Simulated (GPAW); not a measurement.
Records of electronic-structure calculations. Some values are withheld and marked by numbers in brackets.

```
Screening of a field by Cl/Mo(100)
1.0
     3.15000    0.00000    0.00000
     0.00000    3.15000    0.00000
     0.00000    0.00000   25.80469
Mo Cl
5 1
Direct
  0.00000 0.00000 0.34877
  0.50000 0.50000 0.40981
  0.00000 0.00000 0.47084
  0.50000 0.50000 0.53021
  0.00000 0.00000 0.59291
  0.50000 0.50000 0.65802
# method: GPAW, PAW setups; slab in vacuum (and 2 further levels or steps)
# program: GPAW 26.7.0
# settings of one run: mode pw, cutoff 400 eV, PBE, k mesh (10, 10), fermi-dirac smearing, smearing width 0.1 eV, nbands 160, dipole on, probe 6.8 Å
# cost: 9 runs, 71 min in all on 1 thread of Arm Neoverse V2, shared host (the runs of this entry)
# notes: This run has no spin polarisation, although Mo can carry a moment. The in-plane lattice was kept as typed, which isn’t the functional’s own and leaves some strain; spin-orbit coupling and temperature are left out.
# work function, upper and lower face: 5.324 and 3.976 eV
# dipole along the normal: -0.0739 e Å
# induced dipole per field: [1]
# out-of-plane polarisability per area, α/(ε0 A): 11.0 Å
```

Q: Give the missing entries.

[1] induced dipole per field (Cl/Mo(100)): 0.603 e Å per V/Å. The field induces 0.603 e Å per V/Å, a polarisable thickness α/(ε0 A) of 11.0 Å beside 7.98 Å between the outermost nuclei. A perfect conductor would give the distance between its two image planes; a dielectric of thickness t gives t(1 - 1/ε).

[Logs are printed without paths, hosts, clocks, repeated set-up lines and the standing remarks that a program may print on its own settings, such as how far it seeks lower states.]

[Hosts, paths, dates, database ids (printed as entryN), source tags and the programs' standing remarks are cut or masked in the printed files.]
